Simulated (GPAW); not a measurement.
# ZnS: optical spectrum from first principles

Wanted: where ZnS starts to absorb, how strongly, and its refractive index. The cell comes from an older database entry, whose edges can differ from later determinations, mostly by under a per cent.

Main program and level: GPAW 26.7.0; DFT, LDA, plane-wave PAW (GPAW data sets), scalar-relativistic, RPA, optical limit.

The database entry behind the starting cell differs from later determinations by our own check (about 0.1 % short), so it need not match the best structure at ambient conditions.

## 1. Starting point

Symmetry: F-43m, No. 216, cubic system. Conventional cell: a = 5.404 Å, b = 5.404 Å, c = 5.404 Å, α = 90.00°, β = 90.00°, γ = 90.00°. Nearest to Zn lie 4 S at 2.34 Å. Nearest to S lie 4 Zn at 2.34 Å. Farther neighbours and most contacts between anions are not listed.

## 2. Ground state

The self-consistent density comes first; it also tells whether there is a gap, which decides the occupations and the need for a Drude term.

This step: DFT, LDA, plane-wave PAW (GPAW data sets), scalar-relativistic, ground state (GPAW 26.7.0).

Input file gs.py:

```python
from ase import Atoms
from ase.dft.bandgap import bandgap
from gpaw import GPAW, PW, FermiDirac

atoms = Atoms(['Zn', 'S'],
              cell=[[0.000000000000, 2.702000000000, 2.702000000000],
                    [2.702000000000, 0.000000000000, 2.702000000000],
                    [2.702000000000, 2.702000000000, 0.000000000000]],
              scaled_positions=[[0.750000000000, 0.750000000000, 0.750000000000],
                                [0.000000000000, 0.000000000000, 0.000000000000]],
              pbc=[True, True, True])
atoms.calc = GPAW(mode=PW(500), xc='LDA', kpts={'size': (7, 7, 7), 'gamma': True},
                  occupations=FermiDirac(0.05), maxiter=150, txt='gs.txt')
print('energy (eV)', atoms.get_potential_energy())
print('Fermi level (eV)', atoms.calc.get_fermi_level())
print('valence electrons', atoms.calc.get_number_of_electrons())
print('gap (eV)', bandgap(atoms.calc, output=None)[0])
print('direct gap (eV)', bandgap(atoms.calc, direct=True, output=None)[0])
atoms.calc.write('gs.gpw')
```

Command:

```
> OMP_NUM_THREADS=1 python gs.py
```

Numbers of over 12 decimals in the logs are rounded to 6 here.

Output:

```text
__  _  _
 | _ |_)|_||  |
 |__||  | ||/\| - 26.7.0

Versions:
  Python: 3.12.14
  ASE:    3.29.0
  Numpy:  2.5.5
  Scipy:  1.18.1
  Libxc:  7.0.0

Input parameters:
  mode=PW(ecut=500.0),
  kpts=MonkhorstPack(size=(7, 7, 7), gamma=True),
  maxiter=150,
  occupations=Occupations(name='fermi-dirac', width=0.05, fixmagmom=False),
  xc=XC(name='LDA')

Diagonalizing LCAO Hamiltonian
Converting LCAO to pw mode

                    Zn

       S

Atoms  # Å, Bohr magnetons
|   | symbol |        x |        y |        z |    initial magnetic moments |
| 0 |     Zn | 4.053000 | 4.053000 | 4.053000 | ( 0.0000,  0.0000,  0.0000) |
| 1 |      S | 0.000000 | 0.000000 | 0.000000 | ( 0.0000,  0.0000,  0.0000) |

Unit cell  # Å
| periodic |        x |        y |        z |  lengths |    angles |
|      yes | 0.000000 | 2.702000 | 2.702000 | 3.821205 | 60.000000 |
|      yes | 2.702000 | 0.000000 | 2.702000 | 3.821205 | 60.000000 |
|      yes | 2.702000 | 2.702000 | 0.000000 | 3.821205 | 60.000000 |

Number of symmetries: 24
Symmetry operations  # r_c * U_cc + t_c -> r_c
|    | kind |            matrix            |
|  0 |  E   |  1, 0, 0,  0, 1, 0,  0, 0, 1 |
|  1 |  σ   |  1, 0, 0,  0, 0, 1,  0, 1, 0 |
|  2 |  σ   |  1, 0,-1,  0, 1,-1,  0, 0,-1 |
|  3 |  C3  |  1, 0,-1,  0, 0,-1,  0, 1,-1 |
|  4 |  C3  |  1,-1, 0,  0,-1, 1,  0,-1, 0 |
|  5 |  σ   |  1,-1, 0,  0,-1, 0,  0,-1, 1 |
|  6 |  σ   |  0, 1, 0,  1, 0, 0,  0, 0, 1 |
|  7 |  C3  |  0, 1, 0,  0, 0, 1,  1, 0, 0 |
|  8 |  C2  |  0, 1,-1,  1, 0,-1,  0, 0,-1 |
|  9 |  S4  |  0, 1,-1,  0, 0,-1,  1, 0,-1 |
| 10 |  C3  |  0, 0, 1,  1, 0, 0,  0, 1, 0 |
| 11 |  σ   |  0, 0, 1,  0, 1, 0,  1, 0, 0 |
| 12 |  S4  |  0, 0,-1,  1, 0,-1,  0, 1,-1 |
| 13 |  C3  |  0, 0,-1,  0, 1,-1,  1, 0,-1 |
| 14 |  S4  |  0,-1, 1,  1,-1, 0,  0,-1, 0 |
| 15 |  C2  |  0,-1, 1,  0,-1, 0,  1,-1, 0 |
| 16 |  C3  |  0,-1, 0,  1,-1, 0,  0,-1, 1 |
| 17 |  S4  |  0,-1, 0,  0,-1, 1,  1,-1, 0 |
| 18 |  S4  | -1, 1, 0, -1, 0, 1, -1, 0, 0 |
| 19 |  C3  | -1, 1, 0, -1, 0, 0, -1, 0, 1 |
| 20 |  C3  | -1, 0, 1, -1, 1, 0, -1, 0, 0 |
| 21 |  S4  | -1, 0, 1, -1, 0, 0, -1, 1, 0 |
| 22 |  σ   | -1, 0, 0, -1, 1, 0, -1, 0, 1 |
| 23 |  C2  | -1, 0, 0, -1, 0, 1, -1, 1, 0 |

BZ-sampling:
  Number of BZ points: 343
  Number of IBZ points: 20

  Monkhorst-Pack size: [7, 7, 7]
  Monkhorst-Pack shift: [0, 0, 0]

K-points  # in reciprocal-cell coordinates
|     |                                coordinates |     weight |
|   0 | (  0.00000000,   0.00000000,   0.00000000) | 0.00291545 |
|   1 | (  0.14285714,   0.14285714,   0.00000000) | 0.01749271 |
|   2 | (  0.14285714,   0.14285714,   0.14285714) | 0.02332362 |
|   3 | (  0.28571429,   0.14285714,   0.14285714) | 0.03498542 |
|   4 | (  0.28571429,   0.28571429,   0.00000000) | 0.01749271 |
|   5 | (  0.28571429,   0.28571429,   0.14285714) | 0.06997085 |
|   6 | (  0.28571429,   0.28571429,   0.28571429) | 0.02332362 |
|   7 | (  0.42857143,  -0.28571429,  -0.28571429) | 0.03498542 |
|   8 | (  0.42857143,   0.28571429,  -0.42857143) | 0.13994169 |
|   9 | (  0.42857143,   0.28571429,  -0.28571429) | 0.06997085 |
| ... |                                            |            |
|  19 | (  0.42857143,   0.42857143,   0.42857143) | 0.02332362 |

Plane wave coefficients: 1011
Cutoff: 500.0 eV

Spin-components: 1 (collinear spins)
Bands:           13
Projectors:      11
Spin-degeneracy: 2
Datatype:        complex128

Parallelization:
  kpt:    1
  domain: 1
  band:   1

Density:
  Valence electrons: 18.0
  Components: 1
  Grid points: [20 20 20]
  Charge: 0.0  # |e|

Potential:
  Grid points: [20 20 20]

species:
  Zn:
    name:    Zinc
    id:
    Z:       30.0
    valence: 12
    core:    18
    charge:  0.0  # [|e|]
    compensation charges:
      type: gauss
      rc: 0.37  # [Å]
      lmax: 2
    cutoffs:
      filter: 2.14  # [Å]
      core: 2.28  # [Å]
    projectors
    | kind |    occ | energy [eV] | rcut [Å] |
    |   4s |  2.000 |      -6.218 |    1.286 |
    |   4p |  0.000 |      -1.230 |    1.270 |
    |   3d | 10.000 |     -10.426 |    1.180 |
    |    s |        |      20.994 |    1.286 |
    |    p |        |      25.981 |    1.270 |
    |    d |        |      16.786 |    1.180 |

    Using partial waves for Zn as LCAO basis

  S:
    name:    Sulfur
    id:
    Z:       16.0
    valence: 6
    core:    10
    charge:  0.0  # [|e|]
    compensation charges:
      type: gauss
      rc: 0.24  # [Å]
      lmax: 2
    cutoffs:
      filter: 1.77  # [Å]
      core: 1.66  # [Å]
    projectors
    | kind |    occ | energy [eV] | rcut [Å] |
    |   3s |  2.000 |     -17.278 |    0.974 |
    |   3p |  4.000 |      -7.106 |    0.979 |
    |    s |        |       9.933 |    0.974 |
    |    p |        |      20.105 |    0.979 |
    |    d |        |       0.000 |    0.900 |

    Using partial waves for S as LCAO basis

Reference energy: -59612.485647  # eV

eigensolver:
  PPCG
  Converge bands: occupied
  niter=2

density mixing:
  MSR1-Mixer
  Pratt-step length: 0.05
  Maximum mixing coefficient: 0.75
  Old densities: 10
  SVD Regularization: 0.005
  Good broyden scale: 1.0
  Trust region scale: 1.0
  Backstep threshold: 4.0
  History deletion threshold: 6.0
  Fourier metric: weight=20.0, sigma=0.015

occupation numbers:
  Fermi-Dirac:
    width: 0.0500  # eV

poisson solver:
  ecut: 4000.0  # eV

xc functional:
  name: None

convergence criteria:
- Maximum [total energy] change in last 3 cyles: 0.0005 eV / valence electron
- Maximum integral of absolute [dens]ity change: 0.0001 electrons / valence electron
- Maximum integral of absolute [eigenst]ate change: 4e-08 eV^2 / valence electron
maximum number of iterations: 150

SCF iterations
|iter     |      energy | eigst |  dens |
|iter:   1||   -8.611100 | +0.42 |       |
|iter:   2||   -8.546460 | -0.72 | -1.21 |
|iter:   3||   -8.269524 | -1.24 | -1.25 |
|iter:   4||   -8.267059 | -2.27 | -1.84 |
|iter:   5||   -8.267168c| -3.27 | -2.32 |
|iter:   6||   -8.267193c| -4.86 | -3.39 |
|iter:   7||   -8.267197c| -5.98 | -3.77 |
|iter:   8||   -8.267197c| -6.86 | -4.50c|
|iter:   9||   -8.267197c| -7.75c| -5.13c|

Converged in 9 steps
SCF loop duration: 3.440 s (0.382 s/step)
Energy contributions relative to reference atoms: (reference = -59612.485647)

Energy contributions:
  Kinetic:           7.588156
  Coulomb:          -6.403487
  Zero:              0.008955
  External:          0.000000
  Xc:               -9.460821
  Entropy:          -0.000000
  Spinorbit:         0.000000
  ----------------------------
  Free energy:      -8.267197
  Extrapolated:     -8.267197

dipole moment: (-14.560054, -14.560054, -14.560054)  # |e|*Ang

Fermi level: 4.395
Eigenvalues  # (at kpt = [0.000, 0.000, 0.000])
| band index |      eig [eV] | occ [0-2] |
|          0 |        -9.653 |     2.000 |
|          1 |        -2.983 |     2.000 |
|          2 |        -2.983 |     2.000 |
|          3 |        -2.983 |     2.000 |
|          4 |        -2.500 |     2.000 |
|          5 |        -2.500 |     2.000 |
|          6 |         3.473 |     2.000 |
|          7 |         3.473 |     2.000 |
|          8 |         3.473 |     2.000 |
|          9 |         5.333 |     0.000 |
|         10 |         9.691 |     0.000 |
|         11 |         9.691 |     0.000 |
|         12 |         9.691 |     0.000 |

Gap: 1.860 eV
Transition (v -> c):
  (s=0, k=0, n=8, [0.00, 0.00, 0.00]) -> (s=0, k=0, n=9, [0.00, 0.00, 0.00])
No difference between direct/indirect transitions

--- standard output ---
energy (eV) -8.267197
Fermi level (eV) 4.395373
valence electrons 18.0
gap (eV) 1.859937
direct gap (eV) 1.859937
```

Elapsed: 5 s, on 1 thread of Arm Neoverse V1, shared host; peak memory 0.13 GiB.

Numbers from this step:

| Item | Value |
| --- | --- |
| energy | -8.267 eV |
| Fermi energy | 4.395 eV |
| gap on the k-mesh | 1.860 eV |
| direct gap on the mesh | 1.860 eV |
| electrons | 18 |

There is a gap, 1.86 eV on this mesh (points off the mesh can give less), so no carriers' term is needed.

## 3. Bands for the response

At the fixed density, many empty bands are solved on the mesh of the response, since the spectrum sums over them.

This step: DFT, LDA, plane-wave PAW (GPAW data sets), scalar-relativistic, bands at fixed density (GPAW 26.7.0).

Input file nscf.py:

```python
from ase.dft.bandgap import bandgap
from gpaw import GPAW, FermiDirac

calc = GPAW('gs.gpw').fixed_density(kpts={'size': (11, 11, 11), 'gamma': True}, nbands=46, convergence={'bands': 40},
                                    occupations=FermiDirac(0.001), txt='nscf.txt')
print('gap (eV)', bandgap(calc, output=None)[0])
print('direct gap (eV)', bandgap(calc, direct=True, output=None)[0])
print('top band over the Fermi level (eV)', min(calc.get_eigenvalues(kpt=k)[39] for k in range(len(calc.get_ibz_k_points()))) - calc.get_fermi_level())
calc.write('full.gpw', mode='all')
```

Command:

```
> OMP_NUM_THREADS=1 python nscf.py
```

Output:

```text
Diagonalizing LCAO Hamiltonian
Converting LCAO to pw mode
convergence criteria:
- Maximum integral of absolute [eigenst]ate change: 4e-08 eV^2 / valence electron
maximum number of iterations: 150

SCF iterations
|iter     |      energy | eigst |  dens |
|iter:   1||             | +3.91 |       |
|iter:   2||             | +2.71 |       |
|iter:   3||             | +1.96 |       |
|iter:   4||             | +1.15 |       |
|iter:   5||             | +0.53 |       |
|iter:   6||             | -0.29 |       |
|iter:   7||             | -0.98 |       |
|iter:   8||             | -1.75 |       |
|iter:   9||             | -2.45 |       |
|iter:  10||             | -3.13 |       |
|iter:  11||             | -3.78 |       |
|iter:  12||             | -4.44 |       |
|iter:  13||             | -5.02 |       |
|iter:  14||             | -5.61 |       |
|iter:  15||             | -6.09 |       |
|iter:  16||             | -6.64 |       |
|iter:  17||             | -7.13 |       |
|iter:  18||             | -7.64c|       |
SCF steps: 18
  __  _  _
 | _ |_)|_||  |
 |__||  | ||/\| - 26.7.0

Versions:
  Python: 3.12.14
  ASE:    3.29.0
  Numpy:  2.5.5
  Scipy:  1.18.1
  Libxc:  7.0.0

Input parameters:
  mode=PW(ecut=500.0),
  convergence={'bands': 40},
  gpts=array([20, 20, 20]),
  kpts=MonkhorstPack(size=(11, 11, 11), gamma=True),
  maxiter=150,
  nbands=46,
  occupations=Occupations(name='fermi-dirac', width=0.001, fixmagmom=False),
  parallel={},
  xc=XC(name='LDA')

--- standard output ---
gap (eV) 1.859937
direct gap (eV) 1.859937
top band over the Fermi level (eV) 40.766049
```

Run time: 62 s. Hardware: 1 thread; peak memory 0.19 GiB.

[end of part 1 of 2]

[Machine, clock and banner lines and Python warnings are left out of the logs.]

[Logs are printed without paths, hosts, clocks, repeated set-up lines and the standing remarks that a program may print on its own settings, such as how far it seeks lower states.]

[Hosts, paths, dates, database ids (printed as entryN), source tags and the programs' standing remarks are cut or masked in the printed files.]
